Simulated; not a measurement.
**1T-SnSSe monolayer in a perpendicular field**

Wanted: the out-of-plane response of the 1T-SnSSe monolayer. A positive field points along +c.

Method: plane-wave DFT, PBE-D3(BJ), built-in PAW (set soft_1); PAW set soft_1.

### Step 1. The starting structure

The cell holds 3 atoms: 1 Se, 1 Sn and 1 S. Its edges and angles: a = 3.785 Å, b = 3.785 Å, c = 35.048 Å, α = 90.0°, β = 90.0°, γ = 120.0°. Vacuum lies along c.

### Step 2. Relaxing the slab

The starting cell is a guess, so the in-plane lattice and the atoms are relaxed first, with the slab cut off from its images along the normal.

Input file input.yaml:

```yaml
crystal:
  lattice:
    - [3.785, 0.0, 0.0]
    - [-1.8925, 3.2779061533, 0.0]
    - [0.0, 0.0, 35.0478710193]
  atoms:
    - { symbol: Se, position: [0.6666666667, 0.3333333333, 0.4707846588] }
    - { symbol: Sn, position: [0.0, 0.0, 0.5036951836] }
    - { symbol: S, position: [0.3333333333, 0.6666666667, 0.5292153412] }
  periodic: [true, true, false]
kpoints:
  mp_grid: { grid: [12, 12, 1] }
hamiltonian:
  xc: pbe
  dispersion: d3bj
  pseudopotentials: { kind: paw, paw: { folder: soft_1 } }
scf:
  occupations: { method: fermi_dirac, width: 0.05 }
  convergence: { dr2_threshold: 1.0e-09 }
relax:
  f_tol: 0.004
  max_steps: 90
  cell: {}
output:
  write_potential: true
  write_density: true
  volumetric_format: npy
```

Launch:

```bash
$ dft run input.yaml --threads 2 --pin off --max-ram 3072MiB --backend cpu --events-out ev --progress --plain --runs-dir out
```

Numbers of over 12 decimals in the logs are rounded to 6 here.

The log of the run:

```text
Warning: relax.cell: scf.convergence.dr2_threshold = 1e-9 eV is looser than the 2.06681038817e-10 eV advised for a relaxation that steers and ends on the stress (1e-10 eV for each atom of the cell: 3, times the square of relax.cell.stress_2d_tol = 0.05 N/m over 12.0 Å (the atoms' height at the walk's start and 5 Å past either face), 4.150e-2 GPa, over a crystal's default 0.05). What an SCF threshold leaves in a stress goes as its square root, and in the free energy as the threshold itself, and one threshold admits the most on a small cell: [figures from the program's tests cut] Set scf.convergence.dr2_threshold to 2.06681038817e-10 eV or tighter. [rest of the remark cut]
Engine: dft, aarch64-unknown-linux-gnu
Pseudopotentials: kind: paw
Pseudopotential: Se, paw, valence charge 16, recommended cutoff 420 eV (normal), soft_1/Se.paw
Pseudopotential: Sn, paw, valence charge 14, recommended cutoff 420 eV (normal), soft_1/Sn.paw
Pseudopotential: S, paw, valence charge 6, recommended cutoff 420 eV (normal), soft_1/S.paw
Functional definition: PBE
  parameter kappa = 0.804
  parameter beta = 0.066725
  exchange = pbe_x(kappa = kappa, mu = beta*pi^2/3)
  correlation = pbe_c(beta = beta)
Crystal: 3 atoms, lattice volume = 434.835 Å³
Basis set: ecut = 420 eV, 8565 PW (Γ), exchange–correlation on 54×54×480 points (8 copies of the dense FFT grid, shifted against one another)
Bands: 22, of which v1, the nominal top of the filled ones, is band 18 counted from 1 (17 counted from 0)
Symmetry: 6 space group operations
Space group: P3m1 (ITA 156), of the structure as read, at distance tolerance 7.6e-5 Å
k-points: 19 of 144 (time reversal used)
Non-local potential: Se, projectors of the file, l = 0: 2, l = 1: 2, l = 2: 3, l = 3: 1
Non-local potential: Sn, projectors of the file, l = 0: 2, l = 1: 2, l = 2: 2, l = 3: 1
Non-local potential: S, projectors of the file, l = 0: 2, l = 1: 2, l = 2: 1
PAW form: soft (Blöchl's): semilocal exchange-correlation on the pseudo side does not see the compensation charge
PAW one-centre angular grid: Se, 590 points (default); XC on 64 Gauss nodes
PAW one-centre angular grid: Sn, 590 points (default); XC on 64 Gauss nodes
PAW one-centre angular grid: S, 110 points (default); XC on 64 Gauss nodes
Initial density: superposition of atomic densities (neutral atoms: chi_scale 0, normalization atom)
Initial wavefunctions: pseudopotential atomic-orbital guess
Functional: x = pbe(κ = 0.804, μ = 0.219515), c = pbe(β = 0.066725)
SCF iter   1: F=—  HF=-12395.165468 eV  |F-HF|=—  |Δ(HF+E_count)|=         —  Δρ=1.82e-2  dr2=1.94e0  ethr=3.10e-3  ⟨swp⟩=18.8  Hψ=4021  notcnv=0
preconditioner: auto → Resta (q_TF=auto, 1.801 Å⁻¹)  ε∞=1.3  [insulator: Δε(μ)=1.815 eV  Ē_g=16.503 eV  σ=0.050 eV  W_gap=1.00  n_scr=20 (ndim 8)  ℏωp=9.1 eV  f_vac=0.822  D(μ)=0.00/eV (n_scr^D=0)  ε∞_Penn≈1.3  vacuum switching on, ρ_ref=2.0e-2 e/Å³]
SCF iter   2: F=—  HF=-12394.548174 eV  |F-HF|=—  |Δ(HF+E_count)|=   6.17e-1  Δρ=6.67e-3  dr2=1.10e-1  ethr=3.10e-3  ⟨swp⟩=4.7  Hψ=1168  notcnv=0
SCF iter   3: F=—  HF=-12394.546895 eV  |F-HF|=—  |Δ(HF+E_count)|=   1.28e-3  Δρ=2.80e-3  dr2=3.56e-2  ethr=3.06e-4  ⟨swp⟩=5.2  Hψ=1006  notcnv=0
SCF iter   4: F=—  HF=-12394.561165 eV  |F-HF|=—  |Δ(HF+E_count)|=   1.43e-2  Δρ=1.63e-3  dr2=1.09e-1  ethr=9.89e-5  ⟨swp⟩=6.4  Hψ=1217  notcnv=0  recentre
SCF iter   5: F=—  HF=-12394.545089 eV  |F-HF|=—  |Δ(HF+E_count)|=   1.61e-2  Δρ=2.40e-4  dr2=2.74e-4  ethr=9.89e-5  ⟨swp⟩=5.5  Hψ=984  notcnv=0
SCF iter   6: F=—  HF=-12394.545211 eV  |F-HF|=—  |Δ(HF+E_count)|=   1.22e-4  Δρ=1.18e-4  dr2=4.43e-5  ethr=7.62e-7  ⟨swp⟩=4.0  Hψ=1100  notcnv=0
SCF iter   7: F=—  HF=-12394.545240 eV  |F-HF|=—  |Δ(HF+E_count)|=   2.95e-5  Δρ=3.72e-5  dr2=1.00e-5  ethr=1.23e-7  ⟨swp⟩=2.9  Hψ=863  notcnv=0
SCF iter   8: F=—  HF=-12394.545241 eV  |F-HF|=—  |Δ(HF+E_count)|=   7.46e-7  Δρ=1.35e-5  dr2=5.88e-7  ethr=2.79e-8  ⟨swp⟩=3.5  Hψ=928  notcnv=0
SCF iter   9: F=—  HF=-12394.545263 eV  |F-HF|=—  |Δ(HF+E_count)|=   2.19e-5  Δρ=6.65e-6  dr2=3.52e-7  ethr=1.63e-9  ⟨swp⟩=3.2  Hψ=953  notcnv=0
SCF iter  10: F=—  HF=-12394.545263 eV  |F-HF|=—  |Δ(HF+E_count)|=   2.25e-7  Δρ=1.89e-6  dr2=1.60e-8  ethr=9.77e-10  ⟨swp⟩=2.9  Hψ=862  notcnv=0
SCF iter  11: F=—  HF=-12394.545263 eV  |F-HF|=—  |Δ(HF+E_count)|=   2.71e-9  Δρ=4.58e-7  dr2=1.28e-9  ethr=4.43e-11  ⟨swp⟩=3.6  Hψ=1040  notcnv=0
SCF iter  12: F=-12394.545263 eV  HF=-12394.545263 eV  |F-HF|=6.00e-11  |Δ(HF+E_count)|=  5.20e-10  Δρ=1.29e-7  dr2=7.78e-11  ethr=2.78e-12  ⟨swp⟩=13.4  Hψ=3430  notcnv=0
SCF 1 converged in 12 iterations: F = -12394.545263 eV  dr2 = 7.78e-11
  greatest PAW one-centre occupation: 1.000 electrons in one spin orbital (limit 2), on the Se atom at site 0 (counted from 0), in its partial waves of l = 2
relax step   1: F+E_penalty+E_count = -12394.54526268 eV  Δ(F+E_penalty+E_count) = +0.000e0 eV  max|allowed force component| = 5.178e0 eV/Å  Δτ_max = 0.0000 Å  P = +18.291 N/m  Ω = 434.835 Å³  fix = [c, alpha, beta]  reactions: c +0.000 N/m  (12 SCF iters, accepted)
Crystal: 3 atoms, lattice volume = 442.245 Å³
Basis set: ecut = 420 eV, 8613 PW (Γ), exchange–correlation on 54×54×480 points (8 copies of the dense FFT grid, shifted against one another)
Initial density: handed on by an earlier stage of this run
Initial wavefunctions: those handed on with the density
iter 1 solved again at ethr=3.16e-4 eV; its pass at ethr=3.10e-3 eV (dr2=1.14e-1 eV) is discarded
SCF iter   1: F=—  HF=-12396.269803 eV  |F-HF|=—  |Δ(HF+E_count)|=         —  Δρ=4.43e-3  dr2=1.13e-1  ethr=3.16e-4  ⟨swp⟩=2.6  Hψ=3669  notcnv=0
preconditioner: auto → Resta (q_TF=auto, 1.796 Å⁻¹)  ε∞=1.5  [insulator: Δε(μ)=1.496 eV  Ē_g=10.136 eV  σ=0.050 eV  W_gap=1.00  n_scr=20 (ndim 8)  ℏωp=7.1 eV  f_vac=0.818  D(μ)=0.00/eV (n_scr^D=0)  ε∞_Penn≈1.5  vacuum switching on, ρ_ref=7.5e-3 e/Å³]
SCF iter   2: F=—  HF=-12396.248015 eV  |F-HF|=—  |Δ(HF+E_count)|=   2.18e-2  Δρ=2.12e-3  dr2=3.05e-2  ethr=3.14e-4  ⟨swp⟩=4.2  Hψ=828  notcnv=0
SCF iter   3: F=—  HF=-12396.248603 eV  |F-HF|=—  |Δ(HF+E_count)|=   5.88e-4  Δρ=1.29e-3  dr2=3.19e-2  ethr=8.46e-5  ⟨swp⟩=4.3  Hψ=899  notcnv=0
SCF iter   4: F=—  HF=-12396.244688 eV  |F-HF|=—  |Δ(HF+E_count)|=   3.92e-3  Δρ=7.09e-4  dr2=1.55e-3  ethr=8.46e-5  ⟨swp⟩=3.5  Hψ=730  notcnv=0
SCF iter   5: F=—  HF=-12396.244859 eV  |F-HF|=—  |Δ(HF+E_count)|=   1.70e-4  Δρ=1.87e-4  dr2=7.97e-5  ethr=4.31e-6  ⟨swp⟩=3.5  Hψ=908  notcnv=0
SCF iter   6: F=—  HF=-12396.244863 eV  |F-HF|=—  |Δ(HF+E_count)|=   4.72e-6  Δρ=5.19e-5  dr2=7.91e-6  ethr=2.21e-7  ⟨swp⟩=3.2  Hψ=872  notcnv=0
[...]
SCF iter   7: F=—  HF=-12397.020551 eV  |F-HF|=—  |Δ(HF+E_count)|=   3.11e-5  Δρ=9.22e-6  dr2=3.92e-7  ethr=2.23e-8  ⟨swp⟩=3.1  Hψ=818  notcnv=0
SCF iter   8: F=—  HF=-12397.020577 eV  |F-HF|=—  |Δ(HF+E_count)|=   2.58e-5  Δρ=2.48e-6  dr2=3.41e-8  ethr=1.09e-9  ⟨swp⟩=2.9  Hψ=845  notcnv=0
SCF iter   9: F=—  HF=-12397.020577 eV  |F-HF|=—  |Δ(HF+E_count)|=   1.39e-8  Δρ=6.74e-7  dr2=1.90e-9  ethr=9.47e-11  ⟨swp⟩=3.9  Hψ=961  notcnv=0
SCF iter  10: F=-12397.020577 eV  HF=-12397.020577 eV  |F-HF|=2.76e-10  |Δ(HF+E_count)|=  3.18e-10  Δρ=2.08e-7  dr2=2.84e-10  ethr=2.78e-12  ⟨swp⟩=12.6  Hψ=3258  notcnv=0
SCF 3 converged in 10 iterations: F = -12397.020577 eV  dr2 = 2.84e-10
relax step   3: F+E_penalty+E_count = -12397.02057710 eV  Δ(F+E_penalty+E_count) = -7.757e-1 eV  max|allowed force component| = 1.357e0 eV/Å  Δτ_max = 0.1947 Å  P = +1.179 N/m  Ω = 440.996 Å³  energy of the carried Pulay correction = -1.148e-4 eV  fix = [c, alpha, beta]  reactions: c +0.000 N/m  (10 SCF iters, accepted)
[...]
relax step   4: F+E_penalty+E_count = -12397.15153414 eV  Δ(F+E_penalty+E_count) = -1.310e-1 eV  max|allowed force component| = 8.172e-1 eV/Å  Δτ_max = 0.2000 Å  P = -1.481 N/m  Ω = 433.503 Å³  energy of the carried Pulay correction = +2.502e-5 eV  fix = [c, alpha, beta]  reactions: c -0.000 N/m  (10 SCF iters, accepted)
[...]
relax step   5: F+E_penalty+E_count = -12397.19390414 eV  Δ(F+E_penalty+E_count) = -4.237e-2 eV  max|allowed force component| = 1.590e-1 eV/Å  Δτ_max = 0.0578 Å  P = -0.616 N/m  Ω = 431.484 Å³  energy of the carried Pulay correction = +6.312e-5 eV  fix = [c, alpha, beta]  reactions: c -0.000 N/m  (10 SCF iters, accepted)
[...]
relax step   6: F+E_penalty+E_count = -12397.19734980 eV  Δ(F+E_penalty+E_count) = -3.446e-3 eV  max|allowed force component| = 2.479e-2 eV/Å  Δτ_max = 0.0068 Å  P = -0.169 N/m  Ω = 427.755 Å³  energy of the carried Pulay correction = +1.339e-4 eV  fix = [c, alpha, beta]  reactions: c -0.000 N/m  (8 SCF iters, accepted)
[...]
relax step   7: F+E_penalty+E_count = -12397.19776695 eV  Δ(F+E_penalty+E_count) = -4.172e-4 eV  max|allowed force component| = 1.673e-2 eV/Å  Δτ_max = 0.0041 Å  P = -0.021 N/m  Ω = 425.989 Å³  energy of the carried Pulay correction = +1.677e-4 eV  fix = [c, alpha, beta]  reactions: c -0.000 N/m  (7 SCF iters, accepted)
[...]
relax step   8: F+E_penalty+E_count = -12397.19778716 eV  Δ(F+E_penalty+E_count) = -2.021e-5 eV  max|allowed force component| = 4.017e-4 eV/Å  Δτ_max = 0.0010 Å  P = -0.002 N/m  Ω = 425.740 Å³  energy of the carried Pulay correction = +1.725e-4 eV  fix = [c, alpha, beta]  reactions: c -0.000 N/m  (7 SCF iters, accepted)
Initial wavefunctions: pseudopotential atomic-orbital guess (no wavefunctions were taken with the density)
iter 1 solved again at ethr=2.81e-6 eV; its pass at ethr=3.10e-3 eV (dr2=1.01e-3 eV) is discarded
SCF iter   1: F=—  HF=-12397.197671 eV  |F-HF|=—  |Δ(HF+E_count)|=         —  Δρ=6.08e-6  dr2=5.42e-8  ethr=2.81e-6  ⟨swp⟩=4.8  Hψ=5021  notcnv=0
eigensolver tolerance schedule: the retry pair's looser diagonalisation over-reported the residual by 18691.12 of it (diagonalisation noise at an unbounded share of the residual, at the tolerance the schedule requests for it); recorded, not acted on — ethr = c·dr2/N_el stays at c = 1.0e-1
preconditioner: auto → Resta (q_TF=auto, 1.808 Å⁻¹)  ε∞=1.6  [insulator: Δε(μ)=0.930 eV  Ē_g=9.496 eV  σ=0.050 eV  W_gap=1.00  n_scr=20 (ndim 8)  ℏωp=7.2 eV  f_vac=0.802  D(μ)=0.00/eV (n_scr^D=0)  ε∞_Penn≈1.6  vacuum switching on, ρ_ref=6.5e-3 e/Å³]
SCF iter   2: F=—  HF=-12397.197678 eV  |F-HF|=—  |Δ(HF+E_count)|=   7.31e-6  Δρ=3.69e-6  dr2=5.25e-8  ethr=1.51e-10  ⟨swp⟩=6.5  Hψ=1719  notcnv=0
SCF iter   3: F=—  HF=-12397.197678 eV  |F-HF|=—  |Δ(HF+E_count)|=   7.71e-9  Δρ=1.81e-6  dr2=1.20e-8  ethr=1.46e-10  ⟨swp⟩=2.2  Hψ=680  notcnv=0
SCF iter   4: F=—  HF=-12397.197678 eV  |F-HF|=—  |Δ(HF+E_count)|=   9.09e-9  Δρ=1.41e-6  dr2=5.95e-8  ethr=3.33e-11  ⟨swp⟩=2.9  Hψ=761  notcnv=0  recentre
SCF iter   5: F=—  HF=-12397.197678 eV  |F-HF|=—  |Δ(HF+E_count)|=   5.53e-9  Δρ=5.71e-7  dr2=3.00e-9  ethr=3.33e-11  ⟨swp⟩=3.1  Hψ=657  notcnv=0
SCF iter   6: F=-12397.197678 eV  HF=-12397.197678 eV  |F-HF|=3.71e-10  |Δ(HF+E_count)|=  2.84e-10  Δρ=2.53e-7  dr2=2.11e-10  ethr=2.78e-12  ⟨swp⟩=14.1  Hψ=3711  notcnv=0
SCF 9 converged in 6 iterations: F = -12397.197678 eV  dr2 = 2.11e-10
relax step   9: F+E_penalty+E_count = -12397.19767815 eV  Δ(F+E_penalty+E_count) = +1.090e-4 eV  max|allowed force component| = 3.951e-4 eV/Å  Δτ_max = 0.0000 Å  P = -0.006 N/m  Ω = 425.740 Å³  fix = [c, alpha, beta]  reactions: c -0.000 N/m  stress off target by 6.28e-3 N/m on what of the cell is left free  SCF on the basis re-selected at this cell (its energy is not comparable with the rows above)  (6 SCF iters)
basis re-selected at this cell: Δ(F+E_penalty+E_count) = +1.090e-4 eV, ΔP = -0.004 N/m vs the last step (what re-selecting the basis moved, of the pressure what is left beyond the Pulay correction that the steps carried, after the strain that the cell walked since its last selection, with what the two solves' SCF thresholds leave and, on support functions, any second-order correction that the steps lacked; it is no m [...]
SCF converged after 6 iterations
Free energy (F): -12397.197678 eV
Harris-Foulkes:  -12397.197678 eV  (|F-HF|=3.71e-10)
Internal energy: -12397.197671 eV  (E = F + TS)
E sigma→0 (E₀):  -12397.197675 eV
Entropy (-TS):   -0.000007 eV (-0.002 meV/atom)
Fermi energy:    -5.660740 eV
--- Per-component energies (eV) ---
  E_band       = -979.664730
  E_kinetic    = 383.826249
  E_local      = -74694.200466  (includes V_loc(G=0)·N_el)
  E_nonlocal   = -174.802036
  E_hartree    = 37140.948438
  E_xc         = -298.570065
  E_vxc        = -251.754965  (∫ρ·V_xc dr)
  E_paw        = -7110.340031  (= ΣΔE_a)
  E_vpaw       = -524.632037  (= ΣTr[D̂ρ^β])
  E_aug_tail   = -0.000079  (compensation charges beyond the density's cutoff)
  E_ewald      = 32356.666839
  E_disp       = -0.726521  (pairwise vdW)
  E_smearing   = -0.000007  (= −TS)
  E_closure    = -0.000000  (closes the sum)
  Σ components = -12397.197678   (vs F -12397.197678, Δ=0.00e0)
--- Forces (eV/Å), atoms counted from 1 ---
  atom   1  Se     0.00000000     0.00000000    -0.00013046
  atom   2  Sn    -0.00000000     0.00000000     0.00039510
  atom   3  S     -0.00000000    -0.00000000    -0.00026460
  max |Σ_I F_I| component: 3.01e-8 eV/Å
--- 2D stress c σ (N/m, compression-positive) ---
       -0.006280       0.000000       0.000000
        0.000000      -0.006280       0.000000
        0.000000       0.000000      -0.000000
  P = ½ c Tr σ = -0.0063 N/m
--- Band table (eV; the first three rows and the last of 19) ---
  k-point 0: bands = [... 14 lower, -7.0806, -7.0806, -6.1470, -6.1470, -4.4160, -2.8251, -1.3152, -1.3152]
  k-point 1: bands = [... 14 lower, -7.3401, -7.2324, -6.6000, -6.1604, -4.0794, -2.3961, -1.4813, -1.1496]
  k-point 2: bands = [... 14 lower, -7.5833, -7.4536, -7.2110, -6.2283, -3.8136, -2.0862, -1.0487, -0.7613]
  k-point 18: bands = [... 14 lower, -9.8256, -9.5505, -7.1948, -7.0449, -4.1652, -0.7563, -0.6494, 0.6075]
  the weakly bound empty levels are not read free of the cell's end (no_gap_told)
--- Relaxed structure (8 steps of the walk, 8 accepted, 1 SCFs on fresh bases) ---
  F+E_penalty+E_count = -12397.19767815 eV   max|allowed force component| = 3.951e-4 eV/Å   (the final SCF, on the basis selected at the relaxed cell)
  cell:  # Å, volume = 425.7404 Å³
    - [3.745211, -2.9449836896778615e-18, 0]
    - [-1.872605, 3.243448, 0]
    - [0, 0, 35.0478710193]
  atoms:
    - { symbol: Se, position: [0.666667, 0.333333, 0.456489] }
    - { symbol: Sn, position: [6.625185195144183e-19, 0, 0.502729] }
    - { symbol: S, position: [0.333333, 0.666667, 0.544478] }
```

Run time: 88 s. Hardware: 2 threads of Arm Neoverse V1, shared host; peak memory 0.65 GiB.

Step by step:

```tsv
step	energy less that of the first step (eV)	largest force component (eV/Å)	volume (Å³)
1	0.0000	5.1778	434.83
2	-1.6996	3.3363	442.25
3	-2.4753	1.3566	441.00
4	-2.6063	0.8172	433.50
5	-2.6486	0.1590	431.48
6	-2.6521	0.0248	427.76
7	-2.6525	0.0167	425.99
8	-2.6525	0.0004	425.74
9*	-2.6524	0.0004	425.74
```

Relaxation steps marked * repeat the geometry before them on a plane-wave basis chosen anew for their cell, so energy and pressure can jump there.

Forces are held to the 6 operations that the run works with; a distortion that breaks them can't arise in this run.

```tsv
cell as run	before	after	change
a (Å)	3.785	3.745	-1.1 %
b (Å)	3.785	3.745	-1.1 %
```

The atoms that moved most (Å, along periodic axes as changes of fractional coordinates times the final cell, across vacuum about the mean position):

```tsv
atom	dx	dy	dz	length
S3	0.000	0.000	0.535	0.535
Se1	0.000	0.000	-0.501	0.501
Sn2	0.000	0.000	-0.034	0.034
```

Final coordinates:

```xyz
3
Lattice="3.7452 0.0000 0.0000 -1.8726 3.2434 0.0000 0.0000 0.0000 35.0479" Properties=species:S:1:pos:R:3
Se    1.8726    1.0811   15.9990
Sn    0.0000    0.0000   17.6196
S     0.0000    2.1623   19.0828
```

The lattice constant a goes from 3.785 to 3.745 Å.

(Part 1 of 2 ends here.)

[Logs are printed without paths, hosts, clocks, repeated set-up lines and the standing remarks that a program may print on its own settings, such as how far it seeks lower states.]

[Hosts, paths, dates, database ids (printed as entryN), source tags and the programs' standing remarks are cut or masked in the printed files.]

[Maps of the electrostatic potential energy from the program leave out the sawtooth potential of an applied field or a dipole correction, so their vacuum need not be flat; planar profiles and work functions include it.]
